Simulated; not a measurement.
# Decaying states in the gap of CsCu3SO

Aim: relax a made-up compound, CsCu3SO, and see how good a tunnel barrier it would be. It is built by putting S for part of the O in the CsCu3O2 structure of space group P-3m1, with the volume rescaled by atomic radii. The parent structure comes from the Materials Project.

Program: an electronic-structure code. Level of theory: LDA DFT, plane waves, PAW files, in the first sound run; inputs show where later runs differ. Results are calculated unless marked as measured.

This is a report of a sequence of runs, with most program output left out.

The structure was built from a prototype and need not be the compound's stable phase.

**1. Starting point**

The structure is trigonal, space group P3m1 (No. 156). The conventional cell has a = 5.225 Å, b = 5.225 Å, c = 5.643 Å, α = 90.00°, β = 90.00°, γ = 120.00°. Nearest to Cs lie 3 O at 3.46 Å and 3 S at 3.46 Å. Nearest to Cu lie 1 O at 1.88 Å and 1 S at 1.88 Å. Nearest to O lie 3 Cu at 1.88 Å and 3 Cs at 3.46 Å. Nearest to S lie 3 Cu at 1.88 Å and 3 Cs at 3.46 Å. It derives from CsCu3O2. S for part of the O in the CsCu3O2 structure of space group P-3m1. Farther neighbours and most contacts between anions are not listed.

As a file:

```cif
data_structure
_symmetry_space_group_name_H-M 'P3m1'
_symmetry_Int_Tables_number 156
_cell_length_a 5.2245
_cell_length_b 5.2245
_cell_length_c 5.6426
_cell_angle_alpha 90.000
_cell_angle_beta 90.000
_cell_angle_gamma 120.000
_cell_volume 133.38
loop_
_atom_site_label
_atom_site_type_symbol
_atom_site_symmetry_multiplicity
_atom_site_Wyckoff_symbol
_atom_site_fract_x
_atom_site_fract_y
_atom_site_fract_z
_atom_site_occupancy
Cs1 Cs 1 a 0.00000 0.00000 0.50000 1
Cu1 Cu 3 d 0.50000 0.50000 0.00000 1
O1 O 1 c 0.66667 0.33333 0.80115 1
S1 S 1 b 0.33333 0.66667 0.19885 1
```

**2. Cell and atoms at rest**

The substituted atoms don't fit the parent's cell, so cell and atoms relax together. A small smearing keeps the run stable in case the gap closes on the way.

File input.yaml:

```yaml
crystal:
  lattice:
    - [5.2245110674, 0.0, 0.0]
    - [-2.6122555337, 4.5245593067, 0.0]
    - [0.0, 0.0, 5.6425582117]
  atoms:
    - { symbol: Cs, position: [0.0, 0.0, 0.5] }
    - { symbol: Cu, position: [0.5, 0.5, 0.0] }
    - { symbol: Cu, position: [0.0, 0.5, 0.0] }
    - { symbol: Cu, position: [0.5, 0.0, 0.0] }
    - { symbol: O, position: [0.6666666667, 0.3333333333, 0.80114772] }
    - { symbol: S, position: [0.3333333333, 0.6666666667, 0.19885228] }
kpoints:
  mp_grid: { grid: [6, 6, 4] }
scf:
  occupations: { method: gaussian, width: 0.03 }
hamiltonian:
  xc: lda
output:
  forces: true
  stress: true
relax:
  f_tol: 0.02
  max_steps: 60
  cell: {}
```

Command:

```console
dft run input.yaml --threads 2 --pin off --max-ram 4096MiB --backend cpu --events-out ev --progress --plain --runs-dir out
```

Elapsed: 71 s, on 2 threads of Arm Neoverse V2, shared host; peak memory 0.43 GiB; 2.3 min of CPU time.

Relaxation path:

```
step  energy less that of the first step (eV)  largest force component (eV/Å)  pressure (GPa)  volume (Å³)
   1                                   0.0000                          7.5885            7.78       133.38
   2                                  -1.0419                          2.6128            1.59       133.38
   3                                  -1.2626                          0.6610           -0.04       132.18
   4                                  -1.2928                          0.0801           -0.17       130.34
   5                                  -1.2964                          0.1116           -0.10       129.83
   6                                  -1.2999                          0.0882            0.04       129.57
   7                                  -1.2999                          0.0117           -0.02       130.21
  8*                                  -1.2989                          0.0115           -0.03       130.21
   9                                  -1.2991                          0.0080            0.01       130.33
 10*                                  -1.2993                          0.0079            0.01       130.33
```

Relaxation steps marked * repeat the geometry before them on a plane-wave basis chosen anew for their cell, so energy and pressure can jump there.

The run keeps the 6 symmetry operations that it works with, so distortions that break them were not tested.

```
conventional cell, symmetrised  before  after  change
                         a (Å)   5.225  5.059  -3.2 %
                         b (Å)   5.225  5.059  -3.2 %
                         c (Å)   5.643  5.881  +4.2 %
              volume (Å³/atom)   22.23  21.72  -2.3 %
```

The atoms that moved most (Å, as changes of fractional coordinates times the final cell):

```
atom      dx      dy      dz  length
 Cs1   0.000   0.000   0.227   0.227
  S6   0.000   0.000   0.203   0.203
 Cu3  -0.027  -0.016  -0.110   0.114
 Cu2   0.027  -0.016  -0.110   0.114
 Cu4   0.000   0.032  -0.110   0.114
  O5   0.000   0.000  -0.102   0.102
```

Numbers from this step:

| Property | Result |
| --- | --- |
| free energy | -26597.8051 eV |
| Fermi energy | 7.616 eV |
| pressure | 0.01079 GPa |

The largest force component on a free atom ends at 0.0079 eV/Å.

**3. The bulk crystal and its band edges**

The energy window and the wavevectors of the next steps follow from the band edges, so these are searched first, off the mesh as well.

File input.yaml:

```yaml
crystal:
  lattice:
    - [5.058639089, 0.0, 0.0]
    - [-2.5293195445, 4.3809099596, 0.0]
    - [0.0, 0.0, 5.8808909467]
  atoms:
    - { symbol: Cs, position: [0.0, 0.0, 0.5386747521] }
    - { symbol: Cu, position: [0.5036233153, 0.4963766847, -0.0186225148] }
    - { symbol: Cu, position: [-0.0072466305, 0.4963766847, -0.0186225148] }
    - { symbol: Cu, position: [0.5036233153, 0.0072466305, -0.0186225148] }
    - { symbol: O, position: [0.6666666667, 0.3333333333, 0.7838101221] }
    - { symbol: S, position: [0.3333333333, 0.6666666667, 0.2333826703] }
kpoints:
  mp_grid: { grid: [6, 6, 4] }
  band_path: { path: [VBM, CBM], npoints: 30 }
scf:
  occupations: { method: fixed }
hamiltonian:
  xc: lda
output:
  eigenvalues: true
  write_potential: true
  write_density: true
  volumetric_format: npy
  elf: true
```

Run time: 43 s. Hardware: 2 threads; peak memory 0.47 GiB.

Numbers from this step:

```
Fermi energy        : 6.920 eV
gap on the k-mesh   : 1.392 eV
gap on path         : 1.392 eV, by band count; negative where bands overlap
direct gap on path  : 1.559 eV
edge places on path : 0, 0.5342 1/A along the path
```

The electronic bands at the labelled points (eV, zero at the Fermi level (highest filled level under fixed occupations); v1 is the highest filled band, c1 the lowest empty one):

```
  point     v4     v3     v2     v1    c1    c2    c3    c4
    VBM  -1.83  -1.24   0.00   0.00  1.83  2.62  2.62  3.35
halfway  -1.83  -1.24  -0.08  -0.08  1.59  2.70  2.95  2.95
    CBM  -1.83  -1.24  -0.17  -0.17  1.39  2.24  3.45  3.45
```

Electrostatic potential energy in the ac plane at fractional y = 0.000, with atoms of Cs and Cu within 0.2 Å of it. With pseudopotentials it is smooth inside the atoms' cores, unlike the true potential.

Ten even steps from '_' (-40 eV) to '@' (11 eV), each cell a mean:
```
@@@@@@@@%%::______++@@@@@@@@
@@@@@@@@%%**::..--##@@@@@@@@
@@@@@@@@@@%%####%%@@@@@@@@@@
%%%%@@@@@@@@@@@@@@@@@@@@@@%%
++**%%@@@@@@@@@@@@@@@@%%##++
====++%%@@@@@@@@@@@@@@##====
++====##@@@@@@@@@@@@%%**====
++====##@@@@@@@@@@@@%%++==++
====++%%@@@@@@@@@@@@%%##====
==++##@@@@@@@@@@@@@@@@%%**++
##%%@@@@@@@@@@@@@@@@@@@@%%%%
@@@@@@@@@@@@@@@@@@@@@@@@@@@@
@@@@@@@@@@@@@@@@@@@@@@@@@@@@
@@@@@@@@@@@@####%%@@@@@@@@@@
@@@@@@@@@@**::..==%%@@@@@@@@
@@@@@@@@%%--______++@@@@@@@@
```
Columns run along a (5.1 Å; values clipped at the 3rd and 97th percentile), rows up along c (5.9 Å). Atoms in or near the plane, at fractional coordinates: Cs at (0.00, 0.54), Cu at (0.50, 0.98).

Valence density in the ac plane at fractional y = 0.000, with atoms of Cs and Cu within 0.2 Å of it. It is the smooth field of the valence electrons, not physical close to the nuclei.

Ten steps, logarithmic in the rise over the least value, from '_' (0 e/Å³) to '@' (43 e/Å³), each cell a mean:
```
________..==%%@@##::________
__________::++**==..________
____________..::..__________
____________________________
::....__________________..::
::::::..______________..::::
..::::..______________::::..
__::::..______________::::..
::::::..______________..::::
::::..__________________..::
..________________________..
____________________________
____________________________
____________..::..__________
__________::++++--..________
________..==%%@@##::________
```
Columns run along a (5.1 Å), rows up along c (5.9 Å). Atoms in or near the plane, at fractional coordinates: Cs at (0.00, 0.54), Cu at (0.50, 0.98).

ELF in the ac plane at fractional y = 0.000, with atoms of Cs and Cu within 0.2 Å of it. It is the smooth field of the valence electrons, not physical close to the nuclei.

Values, 16 rows by 14 columns, each cell a mean:
```
0.02 0.04 0.11 0.19 0.20 0.26 0.61 0.79 0.40 0.21 0.20 0.16 0.07 0.03
0.02 0.03 0.07 0.15 0.18 0.20 0.29 0.34 0.24 0.19 0.18 0.11 0.04 0.03
0.17 0.11 0.06 0.08 0.13 0.16 0.16 0.16 0.16 0.15 0.11 0.06 0.07 0.14
0.66 0.54 0.28 0.08 0.07 0.11 0.13 0.14 0.13 0.09 0.06 0.15 0.41 0.61
0.87 0.85 0.70 0.32 0.06 0.06 0.10 0.11 0.08 0.05 0.14 0.51 0.80 0.87
0.66 0.82 0.87 0.65 0.19 0.03 0.04 0.05 0.03 0.06 0.40 0.80 0.87 0.74
0.08 0.51 0.86 0.80 0.37 0.04 0.01 0.01 0.02 0.14 0.61 0.87 0.77 0.23
0.02 0.43 0.85 0.81 0.40 0.05 0.01 0.01 0.02 0.15 0.63 0.87 0.74 0.14
0.53 0.77 0.88 0.71 0.24 0.03 0.04 0.06 0.03 0.08 0.46 0.83 0.86 0.65
0.87 0.88 0.78 0.41 0.08 0.07 0.19 0.25 0.13 0.05 0.19 0.62 0.85 0.88
0.78 0.68 0.41 0.12 0.06 0.19 0.38 0.43 0.30 0.11 0.06 0.23 0.56 0.74
0.32 0.21 0.08 0.05 0.12 0.29 0.42 0.45 0.37 0.21 0.07 0.05 0.13 0.27
0.03 0.02 0.03 0.08 0.18 0.26 0.30 0.30 0.29 0.23 0.13 0.05 0.02 0.03
0.01 0.02 0.06 0.13 0.18 0.19 0.18 0.19 0.18 0.19 0.17 0.10 0.04 0.01
0.02 0.04 0.10 0.17 0.18 0.20 0.27 0.31 0.23 0.18 0.18 0.14 0.07 0.02
0.02 0.05 0.12 0.19 0.19 0.25 0.59 0.77 0.39 0.21 0.19 0.17 0.08 0.03
```
Columns run along a (5.1 Å), rows up along c (5.9 Å). Atoms in or near the plane, at fractional coordinates: Cs at (0.00, 0.54), Cu at (0.50, 0.98).

The searched edges give 1.39 eV, as on the mesh.

**4. Complex bands, plane (001), k-mesh 6×6×4**

This step: LDA DFT, plane waves, PAW files; complex bands by layer matching along the plane's normal.

The same crystal is laid in a cell whose first two vectors span the (001) plane (indices of the standard conventional cell, whose axes can be ordered otherwise than in the bulk input). At fixed energy and wavevector in the plane the solver finds all kz, real and complex. A few wavevectors are listed, (0, 0) and (0.5, 0) in units of the plane's reciprocal vectors; the slowest state needn't be among them.

File input.yaml:

```yaml
crystal:
  lattice:
    - [5.058639089, 0.0, 0.0]
    - [2.529319544, 4.38090996, 0.0]
    - [0.0, 0.0, 5.880890947]
  atoms:
    - { symbol: Cs, position: [0.0, 0.0, 0.5386747521] }
    - { symbol: Cu, position: [0.0072466305, 0.4963766847, 0.9813774852] }
    - { symbol: Cu, position: [0.4963766847, 0.4963766847, 0.9813774852] }
    - { symbol: Cu, position: [0.4963766847, 0.0072466305, 0.9813774852] }
    - { symbol: O, position: [0.3333333333, 0.3333333333, 0.7838101221] }
    - { symbol: S, position: [0.6666666667, 0.6666666667, 0.2333826703] }
kpoints:
  mp_grid: { grid: [6, 6, 4] }
scf:
  occupations: { method: fixed }
hamiltonian:
  xc: lda
output:
  eigenvalues: true
  transmission:
    leads: [[0, 0]]
    kpoints: [[0.0, 0.0], [0.5, 0.0]]
    e_range: [-1.0, 2.39]
    de: 0.06
```

The job ended after 35 s (2 threads; peak memory 0.71 GiB).

Numbers from this step:

- level to which the leads are filled: 0.6959 eV from the Fermi level
- decay constant at the filling level, zone centre: 0.3718 Å⁻¹
- decay constant at the filling level, slowest listed point: 0.3113 Å⁻¹

K parallel (0, 0); values up to 1.5 1/Å, a degenerate pair printed once or twice; energies at which all values exceed this have no row. Table of Im kz of the slowest decaying states by energy, zero at the highest filled level on the SCF mesh:

```
energy (eV)  decay 1 (Å⁻¹)  decay 2 (Å⁻¹)  decay 3 (Å⁻¹)  decay 4 (Å⁻¹)
      -1.00          0.470          0.471          0.664          0.664
      -0.82          0.446          0.469          0.661          0.671
      -0.64          0.410          0.465          0.654          0.667
      -0.52          0.375          0.461          0.648          0.664
      -0.34          0.292          0.454          0.635          0.658
      -0.16          0.445          0.617          0.650          0.804
       0.02          0.118          0.434          0.596          0.642
       0.20          0.329          0.421          0.570          0.635
       0.32          0.392          0.411          0.550          0.631
       0.50          0.394          0.451          0.516          0.628
       0.68          0.372          0.478          0.481          0.634
       0.86          0.342          0.436          0.490          0.649
       1.04          0.297          0.396          0.484          0.670
       1.16          0.250          0.371          0.475          0.685
       1.34          0.125          0.336          0.455          0.708
       1.52          0.301          0.430          0.730          0.817
       1.70          0.262          0.399          0.750          0.788
       1.88         0.0960          0.217          0.364          0.762
       2.00          0.171          0.178          0.337          0.745
       2.18         0.0901          0.227          0.288          0.722
       2.36          0.226          0.259          0.699          0.804
```

K parallel (0.5, 0); values up to 1.5 1/Å, a degenerate pair printed once or twice; energies at which all values exceed this have no row. Table of Im kz of the slowest decaying states by energy, zero at the highest filled level on the SCF mesh:

```
energy (eV)  decay 1 (Å⁻¹)  decay 2 (Å⁻¹)  decay 3 (Å⁻¹)  decay 4 (Å⁻¹)
      -1.00          0.432          0.460          0.520          0.819
      -0.88          0.386          0.428          0.455          0.557
      -0.76          0.373          0.455          0.506          0.765
      -0.58          0.156          0.449          0.523          0.806
      -0.46          0.442          0.528          0.806          0.829
      -0.34          0.308          0.434          0.531          0.806
      -0.22          0.406          0.425          0.533          0.806
      -0.04          0.409          0.489          0.535          0.805
       0.02          0.403          0.508          0.535          0.804
       0.08          0.396          0.526          0.535          0.803
       0.20          0.382          0.534          0.554          0.801
       0.32          0.367          0.533          0.577          0.797
       0.50          0.342          0.529          0.604          0.790
       0.62          0.322          0.525          0.617          0.785
       0.74          0.300          0.521          0.629          0.777
       0.86          0.275          0.516          0.638          0.769
       1.04          0.230          0.506          0.650          0.751
       1.16          0.193          0.499          0.656          0.735
       1.28          0.142          0.490          0.661          0.713
       1.40         0.0482          0.481          0.665          0.686
       1.58          0.464          0.640          0.670          0.781
       1.70          0.451          0.608          0.673          0.780
       1.82          0.435          0.577          0.676          0.778
       1.94          0.418          0.545          0.678          0.756
       2.12          0.386          0.494          0.683          0.725
       2.24          0.359          0.457          0.687          0.708
       2.36          0.101          0.325          0.418          0.693
```

At the listed wavevectors the last open channel is at -0.04 eV and the next at +1.40 eV on the grid. At +0.68 eV, the grid energy nearest the filling level (the middle of the gap on the SCF mesh), the slowest state at the listed wavevectors decays with κ = 0.311 Å⁻¹, its amplitude falling by e over 3.2 Å. Through 1 nm of this crystal that state's transmission falls by exp(−2 × 0.311 Å⁻¹ × 10 Å) = 0.0020.

**5. Decay over the two-dimensional zone**

The listed points could miss the slowest state, so one energy near mid-gap is solved on a mesh of 8×8.

Changes to input.yaml since step 4:

```diff
@@ -20,6 +20,2 @@
   eigenvalues: true
-  transmission:
-    leads: [[0, 0]]
-    kpoints: [[0.0, 0.0], [0.5, 0.0]]
-    e_range: [-1.0, 2.39]
-    de: 0.06
+  transmission: { leads: [[0, 0]], kmesh: [8, 8], e_range: [0.7, 0.71], de: 0.05 }
```

Elapsed: 23 s, on 2 threads; peak memory 0.74 GiB.

Numbers from this step:

```yaml
least_decay_constant_on_the_mesh: 0.3077 Å⁻¹
```

Slowest decay constant (1/Å; 0 where a channel is open) over k1 and k2. At 0.7000 eV from the Fermi level.

Ten even steps from '_' (0.308) to '@' (0.487):
```
++@@@@++..####..
##@@####++++++##
++++##++::::++##
__..++::--::++..
++##++::::++##++
####++++++####@@
++..####..++@@@@
__++##++__++##++
```
Columns: k1 (b1) from -0.5 to 0.375; rows upwards: k2 (b2) from -0.5 to 0.375.

The least value on the mesh is 0.308 Å⁻¹ at +0.70 eV. At that energy the listed points give about 0.308 Å⁻¹ by interpolation, so the mesh holds no clearly slower state.

(Continued in part 2 of 2.)

[Logs are printed without paths, hosts, clocks, repeated set-up lines and the standing remarks that a program may print on its own settings, such as how far it seeks lower states.]

[Hosts, paths, dates, database ids (printed as entryN), source tags and the programs' standing remarks are cut or masked in the printed files.]
